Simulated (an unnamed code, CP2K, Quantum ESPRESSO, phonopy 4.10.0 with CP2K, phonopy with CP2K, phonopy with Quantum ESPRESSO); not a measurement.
# NiO2 (P-3m1): converging finite-displacement phonons, part 3 of 3

Wanted: convergence of finite-displacement phonons of NiO2 (P-3m1).

Quantum ESPRESSO 7.5; DFT LDA, scalar-relativistic, plane waves, JTH PAW pseudopotentials (first level; the others are named where they enter).

So far, highest optical zone-centre mode (no LO-TO term) (cm⁻¹): step 5 (force constants by phonopy, Quantum ESPRESSO LDA (own cell)) 680; step 10 (from forces to phonons, shift 0.001 Å, LDA, phonopy 4.10.0 with CP2K) 684; step 13 (from forces to phonons, shift 0.005 Å, LDA, phonopy 4.10.0 with CP2K) 684; step 16 (force constants by phonopy, shift 0.05 Å, LDA, phonopy 4.10.0 with CP2K) 682; step 19 (force constants by phonopy, shift 0.1 Å, LDA, phonopy 4.10.0 with CP2K) 680.

## (21) Forces on displaced atoms, shift 0.2 Å

Level of this step: DFT LDA, Gaussian and plane waves, DZVP-MOLOPT-SR-GTH basis, GTH pseudopotentials (CP2K).

forces.py

```python
import os
import numpy as np
from ase.io import read, write
from ase.units import Rydberg
from ase.calculators.cp2k import CP2K
from glob import glob

INP = '''&FORCE_EVAL
 &DFT
  &XC
   &XC_FUNCTIONAL PADE
   &END
  &END
  &MGRID
   REL_CUTOFF 60
  &END
  &QS
   EPS_DEFAULT 1E-12
  &END
  &KPOINTS
   SCHEME MONKHORST-PACK 9 9 1
   GAMMA_CENTERED T
  &END
  &SCF
   EPS_SCF 2E-8
   SCF_GUESS ATOMIC
   ADDED_MOS 8
   &DIAGONALIZATION
   &END
   &MIXING
    METHOD BROYDEN_MIXING
    ALPHA 0.2
    NBUFFER 10
   &END
   &SMEAR
    METHOD FERMI_DIRAC
    ELECTRONIC_TEMPERATURE 300
   &END
  &END
 &END
&END'''

def calculator(label):
    return CP2K(command='mpirun -n 4 cp2k.psmp -s', label=label, xc=None, basis_set='DZVP-MOLOPT-SR-GTH', basis_set_file='BASIS_MOLOPT',
                potential_file='GTH_POTENTIALS', pseudo_potential='GTH-PADE', cutoff=1200 * Rydberg, max_scf=200,
                stress_tensor=False, print_level='MEDIUM', inp=INP)

forces = []
for name in sorted(glob('POSCAR-*')):
    atoms = read(name, format='vasp')
    atoms.calc = calculator(name.replace('POSCAR', 'disp'))
    forces.append(atoms.get_forces())
    print(name, 'energy', round(atoms.get_potential_energy(), 6), 'eV  largest force', round(float(abs(forces[-1]).max()), 5), 'eV/A', flush=True)
    atoms.calc.close()
np.save('forces.npy', np.array(forces))
```

POSCAR

```
Ni O 
 1.0000000000000000
     2.7423682417247557    0.0000000000000000    0.0000000000000000
    -1.3711841208623778    2.3749605638653026    0.0000000000000000
     0.0000000000000000    0.0000000000000000   20.0000000000000000
 Ni  O  
   1   2
Direct
  0.0000000000000000  0.0000000000000000  0.5000000000000000
  0.3333333333333333  0.6666666666666666  0.5466030000000001
  0.6666666666666666  0.3333333333333333  0.4533970000000000
```

displace.py

```python
import phonopy
from phonopy.interface.calculator import read_crystal_structure, write_supercells_with_displacements

cell, info = read_crystal_structure('POSCAR', interface_mode='vasp')
ph = phonopy.Phonopy(cell, supercell_matrix=[1, 1, 1], primitive_matrix='P')
ph.generate_displacements(distance=0.2, is_diagonal=False)
write_supercells_with_displacements('vasp', ph.supercell, ph.supercells_with_displacements)
ph.save('phonopy_disp.yaml')
print(len(ph.supercells_with_displacements), 'displaced supercells of', len(ph.supercell), 'atoms')
```

On the command line:

```
> python displace.py
> python forces.py
```

The program printed:

```text
POSCAR-001 energy -5474.622092 eV  largest force 5.78069 eV/A
POSCAR-002 energy -5474.50083 eV  largest force 6.79295 eV/A
POSCAR-003 energy -5474.891982 eV  largest force 3.07953 eV/A
POSCAR-004 energy -5474.87586 eV  largest force 3.03813 eV/A
POSCAR-005 energy -5474.758048 eV  largest force 4.3979 eV/A
```

The largest force components lie between 3.0 and 6.8 eV/Å.

## (22) Force constants by phonopy, shift 0.2 Å

phonons.py

```python
import numpy as np
import phonopy

ph = phonopy.load('phonopy_disp.yaml', produce_fc=False, is_nac=False)
f = np.load('forces.npy')
ph.forces = f - f.mean(axis=1, keepdims=True)
ph.produce_force_constants()
ph.symmetrize_force_constants()
ph.run_qpoints([[0, 0, 0]])
print('THz', np.round(ph.qpoints.frequencies[0], 3))
ph.set_irreps([0, 0, 0], degeneracy_tolerance=0.05)
ph.show_irreps()
```

On the command line:

```
> python phonons.py
```

The program printed:

```text
THz [-0.     0.     0.    15.719 15.719 17.572 18.504 18.504 20.016]

-------------------------------
  Irreducible representations
-------------------------------
q-point: [0. 0. 0.]
Point group: -3m
Point group at q-point: -3m

Original rotation matrices:

     1         2         3         4         5         6
 --------  --------  --------  --------  --------  --------
  1  0  0  -1  0  0   0 -1  0   0  1  0  -1  1  0   1 -1  0
  0  1  0   0 -1  0   1 -1  0  -1  1  0  -1  0  0   1  0  0
  0  0  1   0  0 -1   0  0  1   0  0 -1   0  0  1   0  0 -1

     7         8         9        10        11        12
 --------  --------  --------  --------  --------  --------
[...]
Transformation matrix:

 1.000  0.000  0.000
 0.000  1.000  0.000
 0.000  0.000  1.000

Rotation matrices after transformation matrix:

     E         i        C3        S6        C3        S6
 --------  --------  --------  --------  --------  --------
[...]
C2'       sgd       C2'       sgd       C2'       sgd
 --------  --------  --------  --------  --------  --------
[...]
1  0  0  -1  0  0   0 -1  0   0  1  0  -1  1  0   1 -1  0
  0  0 -1   0  0  1   0  0 -1   0  0  1   0  0 -1   0  0  1

Character table:

  1 (   0.000): Not found. Try adjusting tolerance value in IRREPS.
    ( 3,   0.0) ( 3, 180.0) ( 0,   0.0) ( 0,   0.0) ( 0,   0.0) ( 0,   0.0)
    ( 1, 180.0) ( 1,   0.0) ( 1, 180.0) ( 1,   0.0) ( 1, 180.0) ( 1,   0.0)

  4 (  15.719): Eg
    ( 2,   0.0) ( 2,   0.0) ( 1, 180.0) ( 1, 180.0) ( 1, 180.0) ( 1, 180.0)
[...]
6 (  17.572): A1g
[...]
7 (  18.504): Eu
[...]
9 (  20.016): A2u
    ( 1,   0.0) ( 1, 180.0) ( 1,   0.0) ( 1, 180.0) ( 1,   0.0) ( 1, 180.0)
    ( 1, 180.0) ( 1,   0.0) ( 1, 180.0) ( 1,   0.0) ( 1, 180.0) ( 1,   0.0)
```

The highest optical mode goes from 680 cm⁻¹ in the first run to 668 cm⁻¹ in the same cell.

## (23) The two compared: Quantum ESPRESSO LDA JTH PAW 50 (own cell) and CP2K LDA DZVP-MOLOPT-SR-GTH 1200, shift 0.2 A

Modes are paired by rank here, not by symmetry.

Worked out from the results:

```
root-mean-square difference : 5.92 cm⁻¹
largest difference          : 12.39 cm⁻¹
```

Mode numbers are those of the first run; the acoustic modes at Γ are left out. Frequencies side by side, by row:

```tsv
q (reciprocal lattice)	mode	Quantum ESPRESSO LDA JTH PAW 50 (own cell) (cm⁻¹)	CP2K LDA DZVP-MOLOPT-SR-GTH 1200, shift 0.2 A (cm⁻¹)
0 0 0	4	521.3	524.3
0 0 0	5	521.3	524.3
0 0 0	6	592.1	586.1
0 0 0	7	618.3	617.2
0 0 0	8	618.3	617.2
0 0 0	9	680.1	667.7
```

The largest difference on the solved modes is 12.4 cm⁻¹, 1.8 % of the first level's highest frequency, between 680 and 668 cm⁻¹ as paired by rank.

## (24) All levels side by side

Results are set side by side.

Optical modes at the zone centre, no LO-TO term. Levels:

```tsv
level	volume (Å³/atom)	highest (cm⁻¹)	median (cm⁻¹)	lowest optical (cm⁻¹)	imaginary modes
Quantum ESPRESSO LDA JTH PAW 50 (own cell)	43.42	680.1	605.2	521.3	0
CP2K LDA DZVP-MOLOPT-SR-GTH 1200, shift 0.02 A	43.42	683.1	604.2	519.6	0
CP2K LDA DZVP-MOLOPT-SR-GTH 1200, shift 0.001 A	43.42	684.5	606.4	525	0
CP2K LDA DZVP-MOLOPT-SR-GTH 1200, shift 0.005 A	43.42	684.4	606.4	524	0
CP2K LDA DZVP-MOLOPT-SR-GTH 1200, shift 0.05 A	43.42	682.3	603.9	519.8	0
CP2K LDA DZVP-MOLOPT-SR-GTH 1200, shift 0.1 A	43.42	679.5	603.6	520.7	0
CP2K LDA DZVP-MOLOPT-SR-GTH 1200, shift 0.2 A	43.42	667.7	601.7	524.3	0
```

The highest mode spans 667.7 to 684.5 cm⁻¹ over the rows.

## (25) Summary of results

* space group after relaxation: P-3m1
* highest and lowest optical mode, Quantum ESPRESSO LDA JTH PAW 50 (own cell): 680 and 521 cm⁻¹
* highest and lowest optical mode, CP2K LDA DZVP-MOLOPT-SR-GTH 1200, shift 0.02 A: 683 and 520 cm⁻¹
* highest and lowest optical mode, CP2K LDA DZVP-MOLOPT-SR-GTH 1200, shift 0.001 A: 684 and 525 cm⁻¹
* highest and lowest optical mode, CP2K LDA DZVP-MOLOPT-SR-GTH 1200, shift 0.005 A: 684 and 524 cm⁻¹
* highest and lowest optical mode, CP2K LDA DZVP-MOLOPT-SR-GTH 1200, shift 0.05 A: 682 and 520 cm⁻¹
* highest and lowest optical mode, CP2K LDA DZVP-MOLOPT-SR-GTH 1200, shift 0.1 A: 680 and 521 cm⁻¹
* highest and lowest optical mode, CP2K LDA DZVP-MOLOPT-SR-GTH 1200, shift 0.2 A: 668 and 524 cm⁻¹
* highest optical zone-centre mode (no LO-TO term) (first level): 680.1 cm⁻¹

**Reading.** Beside shift 0.02 A, shift 0.001 A, shift 0.005 A, shift 0.05 A and shift 0.1 A hold all modes within the tolerance of 7 cm⁻¹, while shift 0.2 A moves one by 15.4 cm⁻¹. Against the plane-wave reference shift 0.02 A misses by 0.69 % of its highest frequency (root mean square), an offset that the series doesn't resolve (program, basis, potentials); shift 0.1 A comes nearer, at 0.46 %. With Quantum ESPRESSO LDA the optical modes of NiO2 at the zone centre run from 521 to 680 cm⁻¹, so it is stable at Γ. No row of the table has an imaginary mode at the zone centre; other wavevectors were not solved. All members share one cell. Only the limit of small shifts gives harmonic frequencies; anharmonic terms grow as the square of the shift, soonest in soft modes. Linewidths and thermal expansion are left out. The sheet is repeated along c with vacuum between and no cut of the Coulomb interaction. The runs are without spin polarisation, although the cell has an odd electron count or an open d or f shell, so a magnetic state was not tested. The unnamed code's run uses PAW files made for PBE under another functional. The sheet was typed on a prototype.

[Host names and launcher messages were left out of these logs when they were recorded.]

[Logs are printed without paths, hosts, clocks, repeated set-up lines and the standing remarks that a program may print on its own settings, such as how far it seeks lower states.]

[Hosts, paths, dates, database ids (printed as entryN), source tags and the programs' standing remarks are cut or masked in the printed files.]
